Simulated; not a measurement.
# Simulated STM of TiSi2N4, 2 layers, AA', part 3 of 3

Wanted: filled- and empty-state images of TiSi2N4, 2 layers, AA'.

Plane-wave DFT, r2SCAN-D4, built-in PAW (the session's first sound run).

So far. Step 2 (Relaxing the slab): The lattice constant a goes from 2.920 to 2.917 Å.

**3. Band densities for the images (continued)**

Level of this step: plane-wave DFT, r2SCAN-D4, built-in PAW; Tersoff-Hamann images.

Projected DOS per atom over height of the atomic layer and energy from the Fermi level. Layers: N Si N Ti N Si N N Si N Ti N Si N from below.

Values in states/eV, 22 rows by 14 columns, each cell a mean:
```
0.15 0.28 0.54 4.76 0.51 0.28 0.15 0.15 0.28 0.51 4.76 0.54 0.28 0.15
0.01 0.02 0.05 0.88 0.05 0.02 0.01 0.01 0.02 0.05 0.88 0.05 0.02 0.01
0.00 0.00 0.01 0.20 0.01 0.00 0.00 0.00 0.00 0.01 0.20 0.01 0.00 0.00
0.00 0.00 0.00 0.00 0.00 0.00 0.00 0.00 0.00 0.00 0.00 0.00 0.00 0.00
0.00 0.00 0.01 0.09 0.01 0.00 0.00 0.00 0.00 0.01 0.09 0.01 0.00 0.00
0.00 0.01 0.03 0.37 0.03 0.01 0.00 0.00 0.01 0.03 0.37 0.03 0.01 0.00
0.01 0.01 0.06 1.20 0.06 0.01 0.01 0.01 0.01 0.06 1.20 0.06 0.01 0.01
0.04 0.02 0.12 2.53 0.12 0.02 0.04 0.04 0.02 0.12 2.53 0.12 0.02 0.04
0.00 0.00 0.00 0.00 0.00 0.00 0.00 0.00 0.00 0.00 0.00 0.00 0.00 0.00
0.00 0.00 0.00 0.00 0.00 0.00 0.00 0.00 0.00 0.00 0.00 0.00 0.00 0.00
0.00 0.00 0.00 0.00 0.00 0.00 0.00 0.00 0.00 0.00 0.00 0.00 0.00 0.00
0.06 0.00 0.06 0.00 0.06 0.00 0.06 0.06 0.00 0.06 0.00 0.06 0.00 0.06
0.34 0.01 0.53 0.11 0.56 0.01 0.46 0.46 0.01 0.56 0.11 0.53 0.01 0.34
0.99 0.03 1.61 0.60 1.52 0.03 0.99 0.99 0.03 1.52 0.60 1.61 0.03 0.99
0.66 0.03 1.14 0.68 1.17 0.04 0.41 0.41 0.04 1.17 0.68 1.14 0.03 0.66
0.74 0.05 1.01 0.71 0.95 0.05 0.68 0.68 0.05 0.95 0.71 1.01 0.05 0.74
0.55 0.09 0.98 0.63 1.03 0.09 0.64 0.64 0.09 1.03 0.63 0.98 0.09 0.55
0.23 0.05 0.57 0.44 0.62 0.05 0.26 0.26 0.05 0.62 0.44 0.57 0.05 0.23
0.41 0.06 0.45 0.41 0.45 0.05 0.35 0.35 0.05 0.45 0.41 0.45 0.06 0.41
0.60 0.11 0.40 0.34 0.40 0.11 0.60 0.60 0.11 0.40 0.34 0.40 0.11 0.60
0.66 0.15 0.42 0.25 0.41 0.14 0.62 0.62 0.14 0.41 0.25 0.42 0.15 0.66
1.40 0.44 1.07 0.67 1.08 0.41 1.32 1.32 0.41 1.08 0.67 1.07 0.44 1.40
```
Columns: height of the atomic layer (Å) from 8.5 to 25.0 (not evenly spaced); rows upwards: energy from the Fermi level (eV) from -4.97 to 3.92.

Band density in the ca plane at fractional y = 0.667, with atoms of Si and N and Ti within 0.2 Å of it.

Ten steps, logarithmic in the rise over the least value, from '0' (0.00 × 1e-1 Å⁻³) to '9' (7.78 × 1e-1 Å⁻³), each cell a mean:
```
33112323321111101234664334565321101110000000
33112313321111001234664334665321101110000000
65322212321233223224554334554223213321000000
87532111211356555312445665443135646542000000
98642011112479897521235776321147989752100000
98642011112479998521225776221147989852100000
98532111211357566412345665442135657642000000
65322212221233223223554334554223323321000000
```
Columns run along c (16.0 Å, from fractional 0.39 to 0.87 of the cell), rows up along a (2.9 Å). Atoms in or near the plane, at fractional coordinates: N at (0.39, 0.33), Si at (0.44, 0.33), N at (0.54, 0.33), Ti at (0.64, 0.33), N at (0.75, 0.33).

Band density in the ca plane at fractional y = 0.667, with atoms of Si and N and Ti within 0.2 Å of it.

Ten steps, logarithmic in the rise over the least value, from '0' (0.0 Å⁻³) to '9' (1.3 Å⁻³), each cell a mean:
```
00000000000000000023432332234443444322332343
00000000000000000023432332234443444322332343
00000000000000000012322333456543456543322232
00000000000000000012221234688753578864321222
00000000000000000001221135799853589975311221
00000000000000000001221136799853589975311211
00000000000000000011221234689753589864311221
00000000000000000012322223466643466543322232
```
Columns run along c (16.0 Å, from fractional 0.02 to 0.50 of the cell), rows up along a (2.9 Å). Atoms in or near the plane, at fractional coordinates: Si at (0.27, 0.33), N at (0.32, 0.33), N at (0.39, 0.33), Si at (0.44, 0.33).

Band density in the ca plane at fractional y = 0.667, with atoms of Si and N and Ti within 0.2 Å of it.

Values in Å⁻³, 5 rows by 16 columns, each cell a mean:
```
0.00 0.00 0.00 0.00 0.00 0.00 0.00 0.00 0.00 0.00 0.02 0.16 0.02 0.00 0.00 0.00
0.00 0.00 0.00 0.00 0.00 0.00 0.00 0.00 0.00 0.01 0.02 0.10 0.02 0.01 0.00 0.00
0.00 0.00 0.00 0.00 0.00 0.00 0.00 0.00 0.00 0.02 0.03 0.01 0.04 0.02 0.00 0.00
0.00 0.00 0.00 0.00 0.00 0.00 0.00 0.00 0.00 0.03 0.04 0.00 0.04 0.02 0.00 0.00
0.00 0.00 0.00 0.00 0.00 0.00 0.00 0.00 0.00 0.01 0.02 0.06 0.02 0.01 0.00 0.00
```
Columns run along c (16.0 Å, from fractional 0.02 to 0.50 of the cell), rows up along a (2.9 Å). Atoms in or near the plane, at fractional coordinates: Si at (0.27, 0.33), N at (0.32, 0.33), N at (0.39, 0.33), Si at (0.44, 0.33).

Over the biases and setpoints the corrugation runs from 0.13 to 0.17 Å.

**4. Varying the input**

A run with a changed input: it repeats the earlier run that gave the images with kpoints.mp_grid.grid from [24, 24, 1] to [6, 6, 1]; its output block differs too.

File input.yaml:

```yaml
crystal:
  lattice:
    - [2.9166305281, 0.0, 0.0]
    - [-1.458315264, 2.5258761308, 0.0]
    - [0.0, 0.0, 33.5202610004]
  atoms:
    - { symbol: "N", position: [0.0, 0.0, 0.2535779778] }
    - { symbol: Si, position: [0.3333333333, 0.6666666667, 0.2684448531] }
    - { symbol: "N", position: [0.3333333333, 0.6666666667, 0.3203448212] }
    - { symbol: Ti, position: [0.0, 0.0, 0.3552981068] }
    - { symbol: "N", position: [0.3333333333, 0.6666666667, 0.3902507872] }
    - { symbol: Si, position: [0.3333333333, 0.6666666667, 0.4421294591] }
    - { symbol: "N", position: [0.0, 0.0, 0.4568608051] }
    - { symbol: "N", position: [0.3333333333, 0.6666666667, 0.5431391949] }
    - { symbol: Si, position: [0.0, 0.0, 0.5578705409] }
    - { symbol: "N", position: [0.0, 0.0, 0.6097492128] }
    - { symbol: Ti, position: [0.3333333333, 0.6666666667, 0.6447018932] }
    - { symbol: "N", position: [0.0, 0.0, 0.6796551788] }
    - { symbol: Si, position: [0.0, 0.0, 0.7315551469] }
    - { symbol: "N", position: [0.3333333333, 0.6666666667, 0.7464220222] }
kpoints:
  mp_grid: { grid: [6, 6, 1] }
hamiltonian:
  xc: r2scan
  dispersion: d4
scf:
  occupations: { method: fermi_dirac, width: 0.05 }
  convergence: { dr2_threshold: 1.0e-09 }
  n_extra_bands: 22
efield:
  axis: 3
  dipole_correction: true
  ramp_position: 0.97
  ramp_width: 0.06
output:
  band_densities: [{ e_range: [-2.0, 0] }, { e_range: [0, 2.0] }]
  write_potential: true
  write_density: true
  volumetric_format: npy
```

Started as:

```sh
$ dft run input.yaml --threads 4 --pin off --max-ram 6144MiB --backend cpu --events-out ev --progress --plain --runs-dir out
```

Numbers of over 12 decimals in the logs are rounded to 6 here.

The program printed:

```text
[...]
Crystal: 14 atoms, lattice volume = 246.945 Å³
Basis set: ecut = 500 eV, 6351 PW (Γ), exchange–correlation on 96×96×1000 points (64 copies of the dense FFT grid, shifted against one another)
Bands: 62, of which v1, the nominal top of the filled ones, is band 40 counted from 1 (39 counted from 0)
Symmetry: 6 space group operations
k-points: 7 of 36 (time reversal used)
[...]
SCF iter   1: F=—  HF=-10661.868937 eV  |F-HF|=—  |Δ(HF+E_count)|=         —  Δρ=1.48e-2  dr2=1.01e0  dr2_τ=1.45e0  ethr=1.77e-3  p=0.000 e·Å  D=4.82e-14 V/Å  ΔV_dip=-0.00 eV  dr2_dipole=2.96e-7  V_vac-E_F(+/−)=5.01/5.01 eV  ⟨swp⟩=7.4  Hψ=2180  notcnv=0  defer=63
[...]
SCF iter  16: F=-10662.173178 eV  HF=-10662.173178 eV  |F-HF|=1.87e-10  |Δ(HF+E_count)|=  6.71e-10  Δρ=1.43e-7  dr2=1.65e-10  dr2_τ=3.78e-12  ethr=1.00e-12  p=0.000 e·Å  D=9.27e-8 V/Å  ΔV_dip=-0.00 eV  dr2_dipole=2.04e-13  V_vac-E_F(+/−)=6.03/6.03 eV  ⟨swp⟩=2.9  Hψ=1110  notcnv=0
SCF 1 converged in 16 iterations: F = -10662.173178 eV  dr2 = 1.65e-10
[...]
SCF converged after 16 iterations
[...]
Free energy (F): -10662.173178 eV
[...]
Internal energy: -10662.173178 eV  (E = F + TS)
E sigma→0 (E₀):  -10662.173178 eV
Entropy (-TS):   -0.000000 eV (-0.000 meV/atom)
Fermi energy:    3.341847 eV
Dipole field:    D = -0.000000 V/Å  (p = -0.000001 e·Å, saw-weighted, corrected)
Work function:   Φ+ = 6.0257 eV   Φ− = 6.0257 eV
[...]
--- Band table (eV; the first three rows and the last of 7) ---
  k-point 0: bands = [... 36 lower, 2.0142, 2.0150, 2.0150, 2.2183, 5.3064, 5.3464, 7.2473, 7.2473, ... 18 higher]
  k-point 1: bands = [... 36 lower, 1.5696, 1.5720, 1.9692, 2.1844, 4.8944, 4.8956, 7.1523, 7.1995, ... 18 higher]
  k-point 2: bands = [... 36 lower, 1.5849, 1.6944, 1.6984, 1.8155, 4.2629, 4.2967, 6.9927, 7.0572, ... 18 higher]
  k-point 6: bands = [... 36 lower, 1.7954, 1.7954, 2.5024, 2.5024, 4.6558, 4.6603, 6.2740, 6.2740, ... 18 higher]
--- Band densities, each state counted as filled ---
  window                                       electrons  max residual (eV)  cut levels
  e_range: [-2, 0]                              8.944444             2.8e-6           0
  e_range: [0, 2]                               3.944444             4.4e-4           0
```

It took 11 s on 4 threads of Arm Neoverse V2, shared host; peak memory 1.2 GiB; 44 s of CPU time.

```csv
quantity,this run,earlier run,difference
decay constant at -2 V (Å⁻¹),1.580,1.566,0.014
"corrugation at -2 V, setpoint from 3.5 Å (Å)",0.1894,0.1736,0.016
decay constant at +2 V (Å⁻¹),1.281,1.268,0.014
"corrugation at +2 V, setpoint from 3.5 Å (Å)",0.1529,0.1411,0.012
```

What moves beyond 0.01 in its unit (for the dipole 0.5 % and 5e-5 e·Å, for corrugations under 0.1 Å a tenth of their size): corrugation at -2 V, setpoint from 3.5 Å (+0.0158 Å), decay constant at -2 V (+0.0141 Å⁻¹), decay constant at +2 V (+0.0139 Å⁻¹) and corrugation at +2 V, setpoint from 3.5 Å (+0.0118 Å).

The change shows in the results, which are not taken further.

**5. Varying the input: hamiltonian.hubbard and hamiltonian.dispersion = "d3bj"**

This step: plane-wave DFT, r2SCAN-D4, built-in PAW; Tersoff-Hamann images, but for the change named below.

Another changed input: it repeats the earlier run that gave the images with hamiltonian.hubbard to sites: [species: Ti, l: d, u_eff: 6.0], double_counting: amf and hamiltonian.dispersion from d4 to d3bj; its output block differs too.

input.yaml, as its differences from that of step 4:

```diff
@@ -21,6 +21,7 @@
 kpoints:
-  mp_grid: { grid: [6, 6, 1] }
+  mp_grid: { grid: [24, 24, 1] }
 hamiltonian:
   xc: r2scan
-  dispersion: d4
+  dispersion: d3bj
+  hubbard: { sites: [{ species: Ti, l: d, u_eff: 6.0 }], double_counting: amf }
 scf:
```

The program printed:

```text
Warning: the engine holds no damping parameters fitted to this dispersion correction and functional, so the run takes those fitted to r2scan beside the three-body term, which d3bj leaves out (hamiltonian.dispersion, under Limitations)
N: projections on atomic orbitals take those of the free atom [He] 2s2 2p3, of charge +0.00 (hamiltonian.pseudopotentials.projection_atoms); the dataset's partial waves leave at most 9.3e-9 of an orbital's norm unspanned inside its sphere
Si: projections on atomic orbitals take those of the free atom [Ne] 3s2 3p2, of charge +0.00 (hamiltonian.pseudopotentials.projection_atoms); the dataset's partial waves leave at most 6.1e-8 of an orbital's norm unspanned inside its sphere
Ti: projections on atomic orbitals take those of the free atom [Ne] 3s2 3p6 3d2 4s2, of charge +0.00 (hamiltonian.pseudopotentials.projection_atoms); the dataset's partial waves leave at most 4.1e-7 of an orbital's norm unspanned inside its sphere
[...]
Crystal: 14 atoms, lattice volume = 246.945 Å³
Basis set: ecut = 500 eV, 6351 PW (Γ), exchange–correlation on 96×96×1000 points (64 copies of the dense FFT grid, shifted against one another)
Bands: 62, of which v1, the nominal top of the filled ones, is band 40 counted from 1 (39 counted from 0)
Symmetry: 6 space group operations
k-points: 61 of 576 (time reversal used)
[...]
SCF iter   1: F=—  HF=-10677.906874 eV  |F-HF|=—  |Δ(HF+E_count)|=         —  Δρ=1.53e-1  dr2=6.55e1  dr2_τ=6.49e0  ethr=3.10e-3  p=0.000 e·Å  D=1.44e-13 V/Å  ΔV_dip=-0.00 eV  dr2_dipole=1.80e-8  V_vac-E_F(+/−)=9.86/9.86 eV  ⟨swp⟩=7.2  Hψ=18141  notcnv=0  defer=624
[...]
SCF iter  23: F=-10663.114746 eV  HF=-10663.114746 eV  |F-HF|=2.29e-10  |Δ(HF+E_count)|=   1.00e-9  Δρ=1.75e-7  dr2=2.53e-10  dr2_τ=6.00e-12  ethr=1.00e-12  p=-0.000 e·Å  D=-1.22e-6 V/Å  ΔV_dip=0.00 eV  dr2_dipole=7.26e-11  V_vac-E_F(+/−)=5.76/5.76 eV  ⟨swp⟩=6.3  Hψ=12122  notcnv=0
SCF 1 converged in 23 iterations: F = -10663.114746 eV  dr2 = 2.53e-10
[...]
SCF converged after 23 iterations
[...]
Free energy (F): -10663.114746 eV
[...]
Internal energy: -10663.114746 eV  (E = F + TS)
E sigma→0 (E₀):  -10663.114746 eV
Fermi energy:    3.598084 eV
Dipole field:    D = 0.000009 V/Å  (p = 0.000012 e·Å, saw-weighted, corrected)
Work function:   Φ+ = 5.7597 eV   Φ− = 5.7600 eV
[...]
DFT+U double counting: amf (around mean field; hamiltonian.hubbard.double_counting)
--- Band table (eV; the first three rows and the last of 61) ---
  k-point 0: bands = [... 36 lower, 1.8384, 1.8393, 1.8393, 2.2108, 6.3055, 6.3540, 6.9004, 6.9004, ... 18 higher]
  k-point 1: bands = [... 36 lower, 1.8039, 1.8049, 1.9229, 2.2327, 6.2963, 6.3334, 6.8701, 6.8788, ... 18 higher]
  k-point 2: bands = [... 36 lower, 1.7056, 1.7070, 2.0008, 2.2556, 6.2212, 6.2344, 6.8166, 6.8416, ... 18 higher]
  k-point 60: bands = [... 36 lower, 1.8060, 1.8060, 2.4992, 2.4992, 4.9112, 4.9158, 7.4203, 7.4963, ... 18 higher]
Occupation matrices written to <dir>
--- Band densities, each state counted as filled ---
  window                                       electrons  max residual (eV)  cut levels
  e_range: [-2, 0]                              6.006944             3.6e-6           0
  e_range: [0, 2]                               3.409722             4.3e-4           0
```

Wall time 1.7 min (4 threads); peak memory 2.4 GiB; 6.7 min of CPU time.

Numbers from this step:

- gap on the k-mesh: 2.307 eV
- dipole along the normal: 1.24e-5 e·Å
- decay constant at +2 V: 1.321 Å⁻¹
- ionisation energy, upper face: 6.859 eV
- electron affinity, upper face: 4.551 eV

Tip height over the top atom over a1 and a2. Constant current at the density 6.030e-06 e/Å^3, sample bias -2 V.

Values in Å, 12 rows by 16 columns, each cell a mean:
```
3.43 3.44 3.47 3.49 3.51 3.53 3.54 3.55 3.54 3.54 3.52 3.50 3.48 3.46 3.44 3.43
3.45 3.47 3.50 3.52 3.55 3.57 3.58 3.58 3.57 3.56 3.53 3.51 3.48 3.46 3.44 3.44
3.48 3.50 3.54 3.56 3.58 3.59 3.60 3.59 3.58 3.56 3.53 3.51 3.47 3.46 3.45 3.45
3.50 3.53 3.56 3.58 3.60 3.61 3.60 3.59 3.57 3.55 3.52 3.49 3.46 3.45 3.45 3.47
3.52 3.55 3.57 3.59 3.60 3.60 3.60 3.58 3.55 3.53 3.49 3.47 3.45 3.44 3.46 3.48
3.53 3.55 3.57 3.58 3.59 3.59 3.57 3.55 3.52 3.49 3.46 3.44 3.43 3.44 3.47 3.49
3.52 3.54 3.56 3.56 3.56 3.55 3.53 3.51 3.48 3.46 3.43 3.42 3.42 3.44 3.47 3.49
3.51 3.52 3.53 3.53 3.52 3.51 3.49 3.47 3.45 3.43 3.41 3.41 3.42 3.44 3.46 3.49
3.48 3.49 3.49 3.49 3.48 3.47 3.46 3.44 3.43 3.42 3.42 3.42 3.43 3.44 3.46 3.47
3.46 3.46 3.46 3.46 3.45 3.45 3.44 3.44 3.44 3.44 3.44 3.44 3.44 3.45 3.45 3.46
3.44 3.44 3.44 3.44 3.45 3.46 3.46 3.47 3.47 3.47 3.47 3.46 3.46 3.45 3.44 3.44
3.43 3.43 3.44 3.46 3.47 3.49 3.50 3.51 3.51 3.51 3.50 3.49 3.47 3.46 3.44 3.43
```
Columns: a1 from 0 to 0.958; rows upwards: a2 from 0 to 0.958.

Tip height over the top atom over a1 and a2. Constant current at the density 1.705e-06 e/Å^3, sample bias +2 V.

Ten even steps from '0' (3.39 Å) to '9' (3.55 Å):
```
888888777777777777888888
888888887777777888888888
888888888888888888888888
888888888999888888888888
788888999999998888877777
778889999999998887777777
778889999999988877666666
677889999999887766555556
677899999999877655544555
677899999998776544333445
677899999987765433223345
677889998877654322122345
677889988776543211112345
677888887765432100012345
678888887654321000012345
678888876543210000012345
778888776543210000123456
788888765532110001123556
788887765432211112234567
888887765433222223345677
888887765543333334556778
888887765544444445567788
888887766555555556677888
888887776666666667778888
```
Columns: a1 from 0 to 0.958; rows upwards: a2 from 0 to 0.958.

```csv
quantity,this run,earlier run,difference
decay constant at -2 V (Å⁻¹),1.566,1.566,5.5e-4
"corrugation at -2 V, setpoint from 3.5 Å (Å)",0.1976,0.1736,0.024
decay constant at +2 V (Å⁻¹),1.321,1.268,0.053
"corrugation at +2 V, setpoint from 3.5 Å (Å)",0.1555,0.1411,0.014
```

What moves beyond 0.01 in its unit (for the dipole 0.5 % and 5e-5 e·Å, for corrugations under 0.1 Å a tenth of their size): decay constant at +2 V (+0.0535 Å⁻¹), corrugation at -2 V, setpoint from 3.5 Å (+0.0239 Å) and corrugation at +2 V, setpoint from 3.5 Å (+0.0144 Å).

**6. Outcome**

| Item | Value |
| --- | --- |
| filled states, sample bias -2 V, setpoint the mean density at 3.5 Å | corrugation 0.17 Å, highest over N |
| filled states, sample bias -3 V, setpoint the mean density at 3.5 Å | corrugation 0.15 Å, highest over N |
| empty states, sample bias +2 V, setpoint the mean density at 3.5 Å | corrugation 0.14 Å, highest over N |
| empty states, sample bias +3 V, setpoint the mean density at 3.5 Å | corrugation 0.13 Å, highest over N |

What this shows: The bright spots lie over N in the filled states and over N in the empty states, with corrugations from 0.13 to 0.17 Å. Between 3 and 5 Å the density falls as exp(−2κz) with κ from 1.24 to 1.59 Å⁻¹, so the current drops by a factor of 12 to 24 per ångström. Biases count from the Fermi level of the run, which lies in the gap, so windows that don't reach a band edge give no image. The Tersoff-Hamann model takes an s-wave tip and leaves out forces between tip and sample. The outer anions sit over the metal atoms, one of several polytypes of such layers and not the lowest for every compound.

[Logs are printed without paths, hosts, clocks, repeated set-up lines and the standing remarks that a program may print on its own settings, such as how far it seeks lower states.]

[Hosts, paths, dates, database ids (printed as entryN), source tags and the programs' standing remarks are cut or masked in the printed files.]
